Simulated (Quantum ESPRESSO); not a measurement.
# AlN, zinc blende or diamond type, strained in the (001) plane, stepped through biaxial strain in the plane, part 3 of 6

What law, if any, do the results for AlN, zinc blende or diamond type, strained in the (001) plane follow against biaxial strain in the plane?

Quantum ESPRESSO 7.5; plane-wave DFT, PBE, GBRV ultrasoft pseudopotentials.

So far. Step 2 (Relaxing cell and ions of the reference):  The last row is no step: it is a fresh SCF in the final cell with a new plane-wave basis, -0 meV from the row before. Step 3 (Relaxing cell and ions, -4 %):  The last row is no step: it is a fresh SCF in the final cell with a new plane-wave basis, -1 meV from the row before.

The structure was built from a prototype and need not be the compound's stable phase.

## (5) Complex bands with pwcond.x, -4 %

Level of this step: complex band structure by pwcond; plane-wave DFT, PBE, GBRV ultrasoft pseudopotentials (Quantum ESPRESSO).

pwcond with ikind = 0 solves for the decaying states at each energy.

The input, m0.cbs.in:

```
&inputcond
  outdir = './out'
  prefixl = 'm0.scf'
  band_file = 'm0.cbs'
  ikind = 0
  ewind = 4.0
  epsproj = 1e-05
  nz1 = 7
  energy0 = 6.0
  denergy = -0.15
/
3
  0.00000000 0.00000000 1.00000000
  0.50000000 0.00000000 1.00000000
  0.50000000 0.50000000 1.00000000
48
```

On the command line:

```
$ OMP_NUM_THREADS=1 mpirun -n 4 pwcond.x -in m0.cbs.in > m0.cbs.out
```

Log:

```text
[banner, memory and clock lines left out]
Program PWCOND v.7.5 starts

          URL

     ./out/m0.scf.save/

     IMPORTANT: XC functional enforced from input :
     Exchange-correlation= PBE
                           (   1   4   3   4   0   0   0)
     Any further DFT definition will be discarded
     Please, verify this is what you really want

     Reading collected, re-writing distributed wavefunctions

===== INPUT FILE containing the left lead =====

     GEOMETRY:

     lattice parameter (alat)  =       5.6517  a.u.
     the volume                =     276.2310 (a.u.)^3
     the cross section         =      31.9416 (a.u.)^2
     l of the unit cell        =       1.5302 (alat)
     number of atoms/cell      =            4
     number of atomic types    =            2

     crystal axes: (cart. coord. in units of alat)
               a(1) = (  1.0000  0.0000  0.0000 )
               a(2) = (  0.0000  1.0000  0.0000 )
               a(3) = (  0.0000  0.0000  1.5302 )

   Cartesian axes

     site n.     atom                  positions (alat units)
          1        Al     tau(  1)=(  0.0000  0.0000  1.5302  )
          2        N      tau(  2)=(  0.5000  0.0000  0.3825  )
          3        Al     tau(  3)=(  0.5000  0.5000  0.7651  )
          4        N      tau(  4)=(  0.0000  0.5000  1.1476  )

     nr1s                      =           24
     nr2s                      =           24
     nr3s                      =           36
     nr1sx                     =           24
     nr2sx                     =           24
     nr3sx                     =           36
     nr1                       =           25
     nr2                       =           25
     nr3                       =           40
     nr1x                      =           25
     nr2x                      =           25
     nr3x                      =           40

 _______________________________
  Radii of nonlocal spheres:

     type       ibeta     ang. mom.          radius (alat units)
       Al         1         0                    0.3395
       Al         2         1                    0.3395
       Al         3         2                    0.3395
       N          1         0                    0.2138
       N          2         0                    0.2138
       N          3         1                    0.2138
       N          4         1                    0.2138
----- General information -----

----- Complex band structure calculation -----

     nrx                       =           24
     nry                       =           24
     nz1                       =            7

     energy0               =         6.0E+00
     denergy               =        -1.5E-01
     nenergy               =         48
     ecut2d                =         4.0E+01
     ewind                 =         4.0E+00
     epsproj               =         1.0E-05

     number of k_|| points=    3
                       cryst. coord.
        k(    1) = (   0.0000000   0.0000000), wk =   0.3333333
        k(    2) = (   0.5000000   0.0000000), wk =   0.3333333
        k(    3) = (   0.5000000   0.5000000), wk =   0.3333333
----- Information about left lead -----

     nocros                   =            9
     noins                    =           25
     norb                     =           43
     norbf                    =           43
     nrz                      =           36

      iorb      type   ibeta   ang. mom.   m       position (alat)
        1        1       1        0        1   taunew(   1)=(  0.0000  0.0000  0.0000)
        2        1       2        1        1   taunew(   2)=(  0.0000  0.0000  0.0000)
        3        1       2        1        2   taunew(   3)=(  0.0000  0.0000  0.0000)
        4        1       2        1        3   taunew(   4)=(  0.0000  0.0000  0.0000)
        5        1       3        2        1   taunew(   5)=(  0.0000  0.0000  0.0000)
        6        1       3        2        2   taunew(   6)=(  0.0000  0.0000  0.0000)
        7        1       3        2        3   taunew(   7)=(  0.0000  0.0000  0.0000)
        8        1       3        2        4   taunew(   8)=(  0.0000  0.0000  0.0000)
        9        1       3        2        5   taunew(   9)=(  0.0000  0.0000  0.0000)
       10        2       1        0        1   taunew(  10)=(  0.5000  0.0000  0.3825)
       11        2       2        0        1   taunew(  11)=(  0.5000  0.0000  0.3825)
       12        2       3        1        1   taunew(  12)=(  0.5000  0.0000  0.3825)
       13        2       3        1        2   taunew(  13)=(  0.5000  0.0000  0.3825)
       14        2       3        1        3   taunew(  14)=(  0.5000  0.0000  0.3825)
       15        2       4        1        1   taunew(  15)=(  0.5000  0.0000  0.3825)
       16        2       4        1        2   taunew(  16)=(  0.5000  0.0000  0.3825)
       17        2       4        1        3   taunew(  17)=(  0.5000  0.0000  0.3825)
       18        1       1        0        1   taunew(  18)=(  0.5000  0.5000  0.7651)
       19        1       2        1        1   taunew(  19)=(  0.5000  0.5000  0.7651)
       20        1       2        1        2   taunew(  20)=(  0.5000  0.5000  0.7651)
       21        1       2        1        3   taunew(  21)=(  0.5000  0.5000  0.7651)
       22        1       3        2        1   taunew(  22)=(  0.5000  0.5000  0.7651)
       23        1       3        2        2   taunew(  23)=(  0.5000  0.5000  0.7651)
       24        1       3        2        3   taunew(  24)=(  0.5000  0.5000  0.7651)
       25        1       3        2        4   taunew(  25)=(  0.5000  0.5000  0.7651)
       26        1       3        2        5   taunew(  26)=(  0.5000  0.5000  0.7651)
       27        2       1        0        1   taunew(  27)=(  0.0000  0.5000  1.1476)
       28        2       2        0        1   taunew(  28)=(  0.0000  0.5000  1.1476)
       29        2       3        1        1   taunew(  29)=(  0.0000  0.5000  1.1476)
       30        2       3        1        2   taunew(  30)=(  0.0000  0.5000  1.1476)
       31        2       3        1        3   taunew(  31)=(  0.0000  0.5000  1.1476)
       32        2       4        1        1   taunew(  32)=(  0.0000  0.5000  1.1476)
       33        2       4        1        2   taunew(  33)=(  0.0000  0.5000  1.1476)
       34        2       4        1        3   taunew(  34)=(  0.0000  0.5000  1.1476)
       35        1       1        0        1   taunew(  35)=(  0.0000  0.0000  1.5302)
       36        1       2        1        1   taunew(  36)=(  0.0000  0.0000  1.5302)
       37        1       2        1        2   taunew(  37)=(  0.0000  0.0000  1.5302)
       38        1       2        1        3   taunew(  38)=(  0.0000  0.0000  1.5302)
       39        1       3        2        1   taunew(  39)=(  0.0000  0.0000  1.5302)
       40        1       3        2        2   taunew(  40)=(  0.0000  0.0000  1.5302)
       41        1       3        2        3   taunew(  41)=(  0.0000  0.0000  1.5302)
       42        1       3        2        4   taunew(  42)=(  0.0000  0.0000  1.5302)
       43        1       3        2        5   taunew(  43)=(  0.0000  0.0000  1.5302)
    k slab    z(k)  z(k+1)     crossing(iorb=1,norb)
    1   0.0000 0.0425 0.0425   1111111110000000000000000000000000000000000
    2   0.0425 0.0850 0.0425   1111111110000000000000000000000000000000000
    3   0.0850 0.1275 0.0425   1111111110000000000000000000000000000000000
    4   0.1275 0.1700 0.0425   1111111111111111100000000000000000000000000
    5   0.1700 0.2125 0.0425   1111111111111111100000000000000000000000000
    6   0.2125 0.2550 0.0425   1111111111111111100000000000000000000000000
    7   0.2550 0.2975 0.0425   1111111111111111100000000000000000000000000
    8   0.2975 0.3400 0.0425   1111111111111111100000000000000000000000000
    9   0.3400 0.3825 0.0425   0000000001111111100000000000000000000000000
   10   0.3825 0.4250 0.0425   0000000001111111100000000000000000000000000
   11   0.4250 0.4675 0.0425   0000000001111111111111111100000000000000000
   12   0.4675 0.5101 0.0425   0000000001111111111111111100000000000000000
   13   0.5101 0.5526 0.0425   0000000001111111111111111100000000000000000
   14   0.5526 0.5951 0.0425   0000000001111111111111111100000000000000000
   15   0.5951 0.6376 0.0425   0000000001111111111111111100000000000000000
   16   0.6376 0.6801 0.0425   0000000000000000011111111100000000000000000
   17   0.6801 0.7226 0.0425   0000000000000000011111111100000000000000000
   18   0.7226 0.7651 0.0425   0000000000000000011111111100000000000000000
   19   0.7651 0.8076 0.0425   0000000000000000011111111100000000000000000
   20   0.8076 0.8501 0.0425   0000000000000000011111111100000000000000000
   21   0.8501 0.8926 0.0425   0000000000000000011111111100000000000000000
   22   0.8926 0.9351 0.0425   0000000000000000011111111111111111000000000
   23   0.9351 0.9776 0.0425   0000000000000000011111111111111111000000000
   24   0.9776 1.0201 0.0425   0000000000000000011111111111111111000000000
   25   1.0201 1.0626 0.0425   0000000000000000011111111111111111000000000
   26   1.0626 1.1051 0.0425   0000000000000000011111111111111111000000000
   27   1.1051 1.1476 0.0425   0000000000000000000000000011111111000000000
   28   1.1476 1.1901 0.0425   0000000000000000000000000011111111000000000
   29   1.1901 1.2326 0.0425   0000000000000000000000000011111111111111111
   30   1.2326 1.2751 0.0425   0000000000000000000000000011111111111111111
   31   1.2751 1.3176 0.0425   0000000000000000000000000011111111111111111
   32   1.3176 1.3601 0.0425   0000000000000000000000000011111111111111111
   33   1.3601 1.4026 0.0425   0000000000000000000000000011111111111111111
   34   1.4026 1.4452 0.0425   0000000000000000000000000000000000111111111
   35   1.4452 1.4877 0.0425   0000000000000000000000000000000000111111111
   36   1.4877 1.5302 0.0425   0000000000000000000000000000000000111111111
 ngper, shell number =          101          17
 ngper, n2d =          101          88
---  E-Ef =    6.0000000  k =    0.0000000   0.0000000
---  ie =          1  ik =          1
 Nchannels of the left tip =            0
 Right moving states:
   k1(2pi/a)   k2(2pi/a)   E-Ef (eV)
 Left moving states:
   k1(2pi/a)   k2(2pi/a)   E-Ef (eV)

---  E-Ef =    5.8500000  k =    0.0000000   0.0000000
---  ie =          2  ik =          1
 Nchannels of the left tip =            2
 Right moving states:
   k1(2pi/a)   k2(2pi/a)   E-Ef (eV)
   0.3761835  -0.0000000   5.8500000
  -0.4623535   0.0000000   5.8500000
 Left moving states:
   k1(2pi/a)   k2(2pi/a)   E-Ef (eV)
  -0.3761822  -0.0000000   5.8500000
   0.4623525   0.0000000   5.8500000
[... further energies and points left out ...]
---  E-Ef =   -0.9000000  k =    0.5000000   0.5000000
---  ie =         47  ik =          3
 Nchannels of the left tip =            0
 Right moving states:
   k1(2pi/a)   k2(2pi/a)   E-Ef (eV)
 Left moving states:
   k1(2pi/a)   k2(2pi/a)   E-Ef (eV)

---  E-Ef =   -1.0500000  k =    0.5000000   0.5000000
---  ie =         48  ik =          3
 Nchannels of the left tip =            0
 Right moving states:
   k1(2pi/a)   k2(2pi/a)   E-Ef (eV)
 Left moving states:
   k1(2pi/a)   k2(2pi/a)   E-Ef (eV)

Note: The following floating-point exceptions are signalling: IEEE_UNDERFLOW_FLAG IEEE_DENORMAL
Note: The following floating-point exceptions are signalling: IEEE_UNDERFLOW_FLAG IEEE_DENORMAL
Note: The following floating-point exceptions are signalling: IEEE_UNDERFLOW_FLAG IEEE_DENORMAL
Note: The following floating-point exceptions are signalling: IEEE_UNDERFLOW_FLAG IEEE_DENORMAL
```

Run time: 71 s. Hardware: 4 MPI ranks of Intel Xeon at 2.70GHz, shared host; peak memory 0.23 GiB.

K across = (0, 0) in the cell's reciprocal vectors; values within 0.0025 1/Å of each other count once, columns are sorted by size at each energy, a dash where no further value was kept. Table of Im kz of the slowest decaying states by energy, zero at the highest filled level of the SCF mesh:

| energy (eV) | decay 1 (Å⁻¹) | decay 2 (Å⁻¹) | decay 3 (Å⁻¹) |
| --- | --- | --- | --- |
| -1.05 | 0.823 | 1.64 | 2.33 |
| -0.90 | 0.809 | 1.63 | 2.33 |
| -0.60 | 0.78 | 1.61 | 2.31 |
| -0.45 | 0.765 | 1.6 | 2.30 |
| -0.30 | 0.1 | 0.75 | 1.59 |
| -0.15 | 0.146 | 0.735 | 1.58 |
| 0.00 | 0.11 | 0.115 | 0.178 |
| 0.15 | 0.202 | 0.263 | 0.704 |
| 0.30 | 0.222 | 0.349 | 0.688 |
| 0.45 | 0.239 | 0.412 | 0.672 |
| 0.60 | 0.252 | 0.463 | 0.655 |
| 0.90 | 0.273 | 0.541 | 0.621 |
| 1.05 | 0.281 | 0.573 | 0.603 |
| 1.20 | 0.287 | 0.584 | 0.6 |
| 1.50 | 0.294 | 0.545 | 0.647 |
| 1.65 | 0.296 | 0.524 | 0.666 |
| 1.80 | 0.297 | 0.503 | 0.684 |
| 1.95 | 0.296 | 0.48 | 0.7 |
| 2.25 | 0.291 | 0.431 | 0.728 |
| 2.40 | 0.287 | 0.404 | 0.74 |
| 2.55 | 0.281 | 0.375 | 0.752 |
| 2.70 | 0.273 | 0.344 | 0.761 |
| 3.00 | 0.254 | 0.269 | 0.779 |
| 3.15 | 0.221 | 0.242 | 0.786 |
| 3.30 | 0.159 | 0.227 | 0.793 |
| 3.45 | 0.038 | 0.21 | 0.799 |
| 3.75 | 0.162 | 0.809 | 1.24 |
| 3.90 | 0.128 | 0.813 | 1.22 |
| 4.05 | 0.074 | 0.817 | 1.20 |
| 4.35 | 0.823 | 1.17 | 1.99 |
| 4.50 | 0.825 | 1.16 | 1.98 |
| 4.65 | 0.827 | 1.14 | 1.97 |
| 4.80 | 0.828 | 1.12 | 1.96 |
| 5.10 | 0.829 | 1.08 | 1.94 |
| 5.25 | 0.829 | 1.07 | 1.93 |
| 5.40 | 0.829 | 1.05 | 1.92 |
| 5.55 | 0.828 | 1.03 | 1.91 |
| 5.85 | 0.825 | 0.989 | 1.89 |
| 6.00 | 0.074 | 0.824 | 0.968 |

K across = (1/2, 0) in the cell's reciprocal vectors; values within 0.0025 1/Å of each other count once, columns are sorted by size at each energy, a dash where no further value was kept. Im kz of the slowest decaying states against energy, zero at the highest filled level of the SCF mesh:

| energy (eV) | decay 1 (Å⁻¹) | decay 2 (Å⁻¹) | decay 3 (Å⁻¹) |
| --- | --- | --- | --- |
| -1.05 | 1.08 | 1.56 | 2.56 |
| -0.90 | 0.124 | 1.02 | 1.54 |
| -0.60 | 0.216 | 0.832 | - |
| -0.45 | 0.248 | 0.642 | 1.50 |
| -0.30 | 0.274 | 0.337 | 0.34 |
| -0.15 | 0.297 | 0.717 | 1.48 |
| 0.00 | 0.317 | 0.838 | 1.46 |
| 0.15 | 0.335 | 0.909 | 1.45 |
| 0.30 | 0.351 | 0.958 | 1.43 |
| 0.45 | 0.365 | 0.994 | 1.42 |
| 0.60 | 0.378 | 1.02 | 1.40 |
| 0.90 | 0.4 | 1.06 | 1.37 |
| 1.05 | 0.41 | 1.07 | 1.36 |
| 1.20 | 0.419 | 1.09 | 1.34 |
| 1.50 | 0.434 | 1.10 | 1.31 |
| 1.65 | 0.44 | 1.11 | 1.30 |
| 1.80 | 0.446 | 1.11 | 1.28 |
| 1.95 | 0.451 | 1.12 | 1.27 |
| 2.25 | 0.459 | 1.12 | 1.23 |
| 2.40 | 0.462 | 1.12 | 1.22 |
| 2.55 | 0.465 | 1.12 | 1.20 |
| 2.70 | 0.467 | 1.12 | 1.19 |
| 3.00 | 0.469 | 1.12 | 1.15 |
| 3.15 | 0.469 | 1.12 | 1.13 |
| 3.30 | 0.468 | 1.11 | - |
| 3.45 | 0.467 | 1.10 | 1.11 |
| 3.75 | 0.464 | 1.06 | 1.10 |
| 3.90 | 0.461 | 1.04 | 1.10 |
| 4.05 | 0.457 | 1.02 | 1.09 |
| 4.35 | 0.448 | 0.987 | 1.08 |
| 4.50 | 0.442 | 0.967 | 1.07 |
| 4.65 | 0.436 | 0.947 | 1.07 |
| 4.80 | 0.429 | 0.927 | 1.06 |
| 5.10 | 0.411 | 0.885 | 1.05 |
| 5.25 | 0.401 | 0.864 | 1.04 |
| 5.40 | 0.389 | 0.842 | 1.03 |
| 5.55 | 0.377 | 0.819 | 1.02 |
| 5.85 | 0.347 | 0.772 | 1.00 |
| 6.00 | 0.329 | 0.748 | 0.996 |

K across = (1/2, 1/2) in the cell's reciprocal vectors; values within 0.0025 1/Å of each other count once, columns are sorted by size at each energy, a dash where no further value was kept. Im kz of the slowest decaying states against energy, zero at the highest filled level of the SCF mesh:

| energy (eV) | decay 1 (Å⁻¹) | decay 2 (Å⁻¹) | decay 3 (Å⁻¹) |
| --- | --- | --- | --- |
| -1.05 | 0.37 | 0.415 | 2.45 |
| -0.75 | 0.387 | 0.451 | 2.43 |
| -0.45 | 0.396 | 0.48 | 2.41 |
| 0.00 | 0.399 | 0.513 | 2.38 |
| 0.30 | 0.395 | 0.53 | 2.37 |
| 0.60 | 0.386 | 0.544 | 2.35 |
| 0.90 | 0.374 | 0.554 | 2.33 |
| 1.35 | 0.348 | 0.565 | 2.30 |
| 1.65 | 0.325 | 0.57 | 2.28 |
| 1.95 | 0.295 | 0.572 | 2.26 |
| 2.25 | 0.258 | 0.573 | 2.24 |
| 2.70 | 0.177 | 0.57 | 2.21 |
| 3.00 | 0.071 | 0.566 | 2.19 |
| 3.30 | 0.56 | 2.17 | 2.41 |
| 3.60 | 0.553 | 2.15 | 2.40 |
| 4.05 | 0.539 | 2.12 | 2.38 |
| 4.35 | 0.527 | 2.09 | 2.36 |
| 4.65 | 0.514 | 2.07 | 2.35 |
| 4.95 | 0.499 | 2.05 | 2.33 |
| 5.40 | 0.472 | 2.02 | 2.31 |
| 5.70 | 0.121 | 0.451 | 1.99 |
| 6.00 | 0.168 | 0.427 | 1.97 |

(Part 3 of 6 ends here.)

[Logs are printed without paths, hosts, clocks, repeated set-up lines and the standing remarks that a program may print on its own settings, such as how far it seeks lower states.]

[Hosts, paths, dates, database ids (printed as entryN), source tags and the programs' standing remarks are cut or masked in the printed files.]

[Maps of the electrostatic potential energy from the unnamed code leave out the sawtooth potential of an applied field or a dipole correction, so their vacuum need not be flat; planar profiles and work functions include it.]
